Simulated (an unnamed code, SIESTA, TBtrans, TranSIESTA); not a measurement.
# Transport through 5 layers of CaO(001) between Ta(100) leads (relaxed at zero bias, lead layers held), part 3 of 5

Aim: how much does the transmission of 5 layers of CaO(001) between Ta(100) leads (relaxed at zero bias, lead layers held) hang on the level of theory? The current runs along the third cell vector; the first and last atoms are layers of the leads.

SIESTA 5.4.2, the unnamed code, TranSIESTA 5.4.2 and TBtrans 5.4.2; PBE, numerical atomic orbitals (DZP), PseudoDojo norm-conserving files converted to PSML; other levels are named step by step (the session's first sound run).

So far. Step 3 (The same cell by plane waves): The transmission at the Fermi level is 5.1e-4. Step 4 (One principal layer of the lead): SIESTA lists orbital radii in bohr. The longest on the lead's atoms, 6.78 bohr, is 3.59 Å, so two such orbitals overlap up to 7.17 Å; the nearest atoms of layers two apart are 8.63 Å apart. The projectors of the pseudopotentials let the Hamiltonian reach a little farther than the overlap.

## Step 5: Self-consistent junction, 0 V, case PBE, DZP

This step: PBE, numerical atomic orbitals (DZP), PseudoDojo norm-conserving files converted to PSML; open system by non-equilibrium Green functions (TranSIESTA 5.4.2).

System of this step: 5 layers of CaO(001) between Ta(100) leads as built, then relaxed. The cell holds 23 atoms: 13 Ta, 5 O and 5 Ca. Cell: a = 3.320 Å, b = 3.320 Å, c = 34.080 Å, α = 90.0°, β = 90.0°, γ = 90.0°. Regions: left electrode layer, 4 atoms (4 Ta); scattering region, 15 atoms (5 Ta, 5 O and 5 Ca); right electrode layer, 4 atoms (4 Ta). The structure's axis is c.

The scattering region is made self-consistent with the leads attached; the density comes from a contour in the complex plane, and the charge is free to flow in or out.

DEV.fdf reads:

```
SystemLabel DEV
NumberOfAtoms 23
NumberOfSpecies 3
%block ChemicalSpeciesLabel
  1 73 Ta
  2 8 O
  3 20 Ca
%endblock ChemicalSpeciesLabel
LatticeConstant 1.0 Ang
%block LatticeVectors
  3.320000 0.000000 0.000000
  0.000000 3.320000 0.000000
  0.000000 0.000000 34.080000
%endblock LatticeVectors
AtomicCoordinatesFormat Ang
%block AtomicCoordinatesAndAtomicSpecies
  0.000000 0.000000 0.830000 1
  1.660000 1.660000 2.490000 1
  0.000000 0.000000 4.150000 1
  1.660000 1.660000 5.810000 1
  0.000000 -0.000000 7.484568 1
  1.660000 1.660000 8.871327 1
  1.660000 1.660000 11.204460 2
  0.000000 0.000000 11.148776 3
  0.000000 0.000000 13.694876 2
  1.660000 1.660000 13.698625 3
  1.660000 1.660000 16.207404 2
  0.000000 0.000000 16.208378 3
  0.000000 -0.000000 18.719322 2
  1.660000 1.660000 18.714918 3
  1.660000 1.660000 21.199784 2
  -0.000000 0.000000 21.256891 3
  1.660000 1.660000 23.535647 1
  0.000000 -0.000000 24.924053 1
  1.660000 1.660000 26.611900 1
  0.000000 0.000000 28.270000 1
  1.660000 1.660000 29.930000 1
  0.000000 0.000000 31.590000 1
  1.660000 1.660000 33.250000 1
%endblock AtomicCoordinatesAndAtomicSpecies
XC.Functional GGA
XC.Authors PBE
PAO.BasisSize DZP
PAO.EnergyShift 0.01 Ry
PAO.SplitNorm 0.15
Mesh.Cutoff 300 Ry
ElectronicTemperature 300 K
Spin non-polarized
MaxSCFIterations 200
SCF.MustConverge true
SCF.DM.Tolerance 0.002
SCF.H.Tolerance 0.03 eV
TS.SCF.DM.Tolerance 0.0001
TS.SCF.H.Tolerance 2.205e-04 Ry
SCF.Mixer.Method Pulay
SCF.Mixer.Weight 0.05
SCF.Mixer.History 10
WriteMullikenPop 1
%block kgrid.MonkhorstPack
  8 0 0 0.0
  0 8 0 0.0
  0 0 2 0.0
%endblock kgrid.MonkhorstPack
%block TS.Elecs
  Left
  Right
%endblock TS.Elecs
%block TS.Elec.Left
  HS ELEC.TSHS
  DM-init bulk
  chemical-potential Left
  semi-inf-direction -A3
  electrode-position 1
  bulk true
  Eta 0.0001 eV
  Out-of-core true
  tbt.Out-of-core false
%endblock TS.Elec.Left
%block TS.Elec.Right
  HS ELEC.TSHS
  DM-init bulk
  chemical-potential Right
  semi-inf-direction +A3
  electrode-position end -1
  bulk true
  Eta 0.0001 eV
  Out-of-core true
  tbt.Out-of-core false
%endblock TS.Elec.Right
%block TS.ChemPots
  Left
  Right
%endblock TS.ChemPots
%block TS.ChemPot.Left
  mu V/2
  contour.eq
    begin
      C-Left
      T-Left
    end
%endblock TS.ChemPot.Left
%block TS.Contour.C-Left
  part circle
  from -90.0 eV + V/2 to -10 kT + V/2
  points 40
  method g-legendre
%endblock TS.Contour.C-Left
%block TS.Contour.T-Left
  part tail
  from prev to inf
  points 10
  method g-fermi
%endblock TS.Contour.T-Left
%block TS.ChemPot.Right
  mu -V/2
  contour.eq
    begin
      C-Right
      T-Right
    end
%endblock TS.ChemPot.Right
%block TS.Contour.C-Right
  part circle
  from -90.0 eV - V/2 to -10 kT - V/2
  points 40
  method g-legendre
%endblock TS.Contour.C-Right
%block TS.Contour.T-Right
  part tail
  from prev to inf
  points 10
  method g-fermi
%endblock TS.Contour.T-Right
TS.Elecs.Neglect.Principal true
TS.Contours.Eq.Pole 2.5 eV
%block TS.Contours.nEq
  neq
%endblock TS.Contours.nEq
%block TS.Contour.nEq.neq
  part line
  from -|V|/2 - 5 kT to |V|/2 + 5 kT
  delta 0.02 eV
  method mid-rule
%endblock TS.Contour.nEq.neq
Diag.ParallelOverK true
SaveElectrostaticPotential true
DM.UseSaveDM true
SolutionMethod transiesta
TS.Voltage 0 eV
TS.SCF.dQ.Converge false
TS.Contours.nEq.Eta 0.005 eV
```

Command:

```
$ OMP_NUM_THREADS=1 mpirun -n 4 siesta DEV.fdf > dzp.scf0.out
```

The program printed:

```text
[set-up: chosen lines alone; mixer, timer, moment and ruler lines and repeats of a warning are left out throughout]
                           *  WELCOME TO SIESTA  *
reinit: Reading from file DEV.fdf
reinit: System Label: DEV
Semicore shell(s) with  8 electrons included in the valence for Ta
Semicore shell(s) with  8 electrons included in the valence for Ca
# WARNING: This information might be incomplete!
siesta: System type = bulk
initatomlists: Number of atoms, orbitals, and projectors:     23   357   571
redata: Spin configuration                          = none
redata: Mesh Cutoff                                 =   300.0000 Ry
redata: Max. number of SCF Iter                     =      200
Total number of electrons:   249.000000
siesta: k-grid: Number of k-points = 77
Electrode: Left has very few k-points in the semi-infinite direction, at least 20 is recommended.
ts: Voltage                                         =    0.0000 Volts
ts: Electronic temperature                          =  300.000000 K
ts: Solution method                                 =    BTD
ts:           >> Electrodes <<
ts: >> Left
ts:   Semi-infinite direction for electrode         = negative wrt. E3
ts:   Chemical shift                                =    0.000000 eV
ts:   Electronic temperature                        =  300.000000 K
ts:   Bulk H, S in electrode region                 =    T
ts: >> Right
ts:   Semi-infinite direction for electrode         = positive wrt. E3
ts:   Chemical shift                                =    0.000000 eV
ts:   Electronic temperature                        =  300.000000 K
ts:   Bulk H, S in electrode region                 =    T
ts:            >> Residual contour <<
ts:    Number of poles                              =   16
ts:          >> Equilibrium contour <<
 Left principal cell is perfect!
 Right principal cell is perfect!
Attempting to read DM, EDM from TSDE file... Failed...
Attempting to read DM from file... Failed...
transiesta: Initialization run using siesta
InitMesh: MESH = 36 x 36 x 360 = 466560
InitMesh: Mesh cutoff (required, used) =   300.000   308.395 Ry
[...]
iscf     Eharris(eV)        E_KS(eV)     FreeEng(eV)     dDmax    Ef(eV) dHmax(eV)
   scf:    1   -30410.384149   -30507.958239   -30507.995934  1.400602 -2.835580 51.394165
   scf:    2   -30365.641304   -30474.376069   -30474.409603  0.163453 -2.606129 93.555299
   scf:    3   -30442.742627   -30511.275023   -30511.303271  0.254069 -3.054992 52.033231
   scf:    4   -30380.772402   -30484.040283   -30484.068789  0.129534 -2.986516 65.308803
   scf:    5   -30528.192599   -30527.676492   -30527.712994  0.100815 -2.928638 22.456326
   scf:    6   -30535.264081   -30532.084973   -30532.121346  0.054168 -2.978207  8.549748
   scf:    7   -30539.189461   -30537.587590   -30537.624369  0.167974 -3.238044 11.118135
   scf:    8   -30539.413097   -30538.857437   -30538.893995  0.049394 -3.317791 11.055580
   scf:    9   -30539.979920   -30539.556256   -30539.591628  0.033875 -3.375744  7.544572
   scf:   10   -30538.419949   -30539.450534   -30539.486876  0.065176 -3.537808 10.549165
   scf:   11   -30539.997711   -30540.265532   -30540.300631  0.047937 -3.597488  2.542059
   scf:   12   -30540.236515   -30540.307319   -30540.343044  0.011913 -3.602456  1.277695
   scf:   13   -30540.368334   -30540.350941   -30540.387487  0.014554 -3.636789  1.526528
   scf:   14   -30540.366670   -30540.365981   -30540.402332  0.004906 -3.640835  0.321028
   scf:   15   -30540.360715   -30540.366956   -30540.403786  0.006759 -3.655120  0.750877
   scf:   16   -30540.371543   -30540.370684   -30540.407425  0.001792 -3.655253  0.146543
   scf:   17   -30540.370982   -30540.370919   -30540.407699  0.001558 -3.659361  0.182397
   scf:   18   -30540.371306   -30540.371205   -30540.407913  0.001174 -3.659108  0.031004
   scf:   19   -30540.371438   -30540.371331   -30540.408050  0.000826 -3.660348  0.025996
SCF Convergence by DM+H criterion
max |DM_out - DM_in|         :     0.0008260371
max |H_out - H_in|      (eV) :     0.0259957040
SCF cycle converged after 19 iterations
[...]
*  WELCOME TO TRANSIESTA  *
[...]
transiesta: Initializing bulk DM in electrodes.
[...]
transiesta: Charge distribution, target =    249.00000
Total charge                  [Q]  :    248.94982
Device                        [D]  :    143.02373
Left                          [E1] :    49.98545
Left                 / device [C1] :     1.91597
Right                         [E2] :    49.98545
Right                / device [C2] :     2.02467
Other                         [O]  :      2.01455
Excess charge                [dQ]  : -5.01790E-02
ts-q:         D        E1        C1        E2        C2         dQ
ts-q:   143.787    49.985     1.103    49.985     2.160  0.360E-01
[...]
iscf     Eharris(eV)        E_KS(eV)     FreeEng(eV)     dDmax    Ef(eV) dHmax(eV)
ts-scf:    1   -35230.499472   -35237.625849   -35237.625849  0.229507 -3.660348 13.318926
ts-q:   365.537    49.985     1.930    49.985  -443.530 -0.223E+03
ts-scf:    2  2903223.874384   994219.589523   994219.589523374.508250 -3.660348**********
[... further lines left out ...]
ts-q:   143.431    49.985     1.527    49.985     2.041 -0.148E-01
ts-scf:   20   -35242.253499   -35242.462087   -35242.462087  0.004035 -3.660348  0.526185
ts-q:   143.446    49.985     1.522    49.985     2.051  0.388E-02
ts-scf:   21   -35242.966810   -35242.729127   -35242.729127  0.014275 -3.660348  0.900258
ts-q:   143.441    49.985     1.534    49.985     2.044  0.394E-02
ts-scf:   22   -35242.813295   -35242.780306   -35242.780306  0.006114 -3.660348  0.208212
ts-q:   143.439    49.985     1.526    49.985     2.044 -0.585E-02
ts-scf:   23   -35242.505750   -35242.644140   -35242.644140  0.002933 -3.660348  0.231208
ts-q:   143.441    49.985     1.530    49.985     2.043 -0.269E-03
ts-scf:   24   -35242.820751   -35242.732983   -35242.732983  0.001254 -3.660348  0.022646
ts-q:   143.441    49.985     1.531    49.985     2.043  0.639E-04
ts-scf:   25   -35242.751259   -35242.742129   -35242.742129  0.000264 -3.660348  0.017252
ts-q:   143.441    49.985     1.531    49.985     2.043  0.264E-03
ts-scf:   26   -35242.757813   -35242.749976   -35242.749976  0.000327 -3.660348  0.015535
ts-q:   143.441    49.985     1.531    49.985     2.043  0.108E-02
ts-scf:   27   -35242.806746   -35242.778380   -35242.778380  0.000632 -3.660348  0.006668
ts-q:   143.442    49.985     1.531    49.985     2.043  0.994E-03
ts-scf:   28   -35242.788121   -35242.783252   -35242.783252  0.000294 -3.660348  0.020470
ts-q:   143.442    49.985     1.531    49.985     2.043  0.846E-03
ts-scf:   29   -35242.777683   -35242.780465   -35242.780465  0.000087 -3.660348  0.013612
ts-q:   143.442    49.985     1.531    49.985     2.043  0.728E-03
ts-scf:   30   -35242.767097   -35242.773779   -35242.773779  0.000283 -3.660348  0.001577
ts-q:   143.442    49.985     1.531    49.985     2.042  0.669E-03
ts-scf:   31   -35242.771189   -35242.772483   -35242.772483  0.000019 -3.660348  0.002176
SCF Convergence by DM+H criterion
max |DM_out - DM_in|         :     0.0000190207
max |H_out - H_in|      (eV) :     0.0021761382
     Q(TS) - Q(dev)          :     0.0006690920
SCF cycle converged after 31 iterations
[...]
siesta: E_KS(eV) =           -30540.1534
[...]
Max    1.331592    constrained
[...]
Max    1.331592    constrained
[...]
transiesta: Charge distribution, target =    249.00000
Total charge                  [Q]  :    249.00067
Device                        [D]  :    143.44190
Left                          [E1] :    49.98545
Left                 / device [C1] :     1.53086
Right                         [E2] :    49.98545
Right                / device [C2] :     2.04246
Other                         [O]  :      2.01455
Excess charge                [dQ]  :  6.69092E-04
[...]
siesta: Final energy (eV):
siesta:  Band Struct. =   -6933.869398
siesta:       Kinetic =    9382.416562
siesta:       Hartree =    7492.611498
siesta:         Edftu =       0.000000
siesta:       Eso     =       0.000000
siesta:    Ext. field =       0.000000
siesta:         Exch. =   -6347.496870
siesta:         Corr. =    -464.478834
siesta:     Bulk bias =       0.000000
siesta:   Exch.-corr. =   -6811.975704
siesta:  Ion-electron =  -26101.381775
siesta:       Ion-ion =  -14501.823945
siesta:       Ekinion =       0.000000
siesta: D3 dispersion =       0.000000
siesta:         Total =  -30540.153365
ts:         E-dN  =       0.000000
ts:     Band Stru =   -3803.994504
ts:       Kinetic =    5684.039694
ts:      Ion-elec =  -27105.624026
ts:         Total =  -35242.772483
siesta:         Fermi =      -3.660348
siesta: Atomic forces (eV/Ang):
siesta:      1    0.000000   -0.000000   -0.000974
siesta:      2    0.000000   -0.000000    0.080380
siesta:      3    0.000003   -0.000005   -0.134230
siesta:      4   -0.000002    0.000006    0.244599
siesta:      5   -0.000000   -0.000001    0.718866
siesta:      6   -0.000000    0.000000   -1.331592
siesta:      7    0.000000   -0.000000    0.028747
siesta:      8   -0.000000    0.000000    0.000768
siesta:      9    0.000000   -0.000000    0.009422
siesta:     10   -0.000000    0.000000   -0.020064
siesta:     11    0.000000   -0.000000   -0.000694
siesta:     12   -0.000000    0.000000   -0.014515
siesta:     13    0.000000   -0.000000   -0.018271
siesta:     14   -0.000000    0.000000    0.006129
siesta:     15    0.000000   -0.000000    0.010242
siesta:     16   -0.000000    0.000000    0.031091
siesta:     17   -0.000000    0.000000    0.063823
siesta:     18    0.000000   -0.000000   -0.073747
siesta:     19   -0.000001   -0.000002    0.631737
siesta:     20   -0.000001    0.000002   -0.203048
siesta:     21    0.000001   -0.000000   -0.001508
siesta:     22    0.000000    0.000000   -0.015199
siesta:     23   -0.000000   -0.000000   -0.008199
siesta: ----------------------------------------
siesta:    Tot    0.000000    0.000000    0.003762
[...]
WARNING: BASIS_ENTHALPY and BASIS_HARRIS_ENTHALPY files are deprecated. They will be removed in future releases.
[...]
Mulliken Atomic Populations:
Atom #   charge [q] valence [e]  Species
     1    -0.000000   13.000000  Ta
     2    -0.000253   13.000253  Ta
     3    -0.001664   13.001664  Ta
     4     0.243765   12.756235  Ta
     5    -0.253143   13.253143  Ta
     6    -0.069333   13.069333  Ta
     7    -0.896929    6.896929  O
     8     0.930589    9.069411  Ca
     9    -1.026460    7.026460  O
    10     1.071936    8.928064  Ca
    11    -1.031176    7.031176  O
    12     1.033138    8.966862  Ca
    13    -1.028000    7.028000  O
    14     1.073647    8.926353  Ca
    15    -0.896075    6.896075  O
    16     0.932005    9.067995  Ca
    17     0.004513   12.995487  Ta
    18    -0.095473   13.095473  Ta
    19     0.022199   12.977801  Ta
    20    -0.014336   13.014336  Ta
    21     0.000475   12.999525  Ta
    22    -0.000096   13.000096  Ta
    23    -0.000000   13.000000  Ta
--------------------
 Total    -0.000669
[...]
Job completed
Job completed
```

This step gave:

```yaml
orbitals: 357
excess_charge_of_the_open_region: 6.69e-4 e
```

The open region is not held to a fixed charge; it ends 6.7e-4 electron over neutrality, which is small. The largest force on an atom between the electrode layers and over 3 Å from them is 1.3 eV/Å.

(Continued in part 4 of 5.)

[Logs are printed without paths, hosts, clocks, repeated set-up lines and the standing remarks that a program may print on its own settings, such as how far it seeks lower states.]

[Hosts, paths, dates, database ids (printed as entryN), source tags and the programs' standing remarks are cut or masked in the printed files.]

[The hand estimate by Mott's formula is printed only where it lies within 25 % of the full integral.]
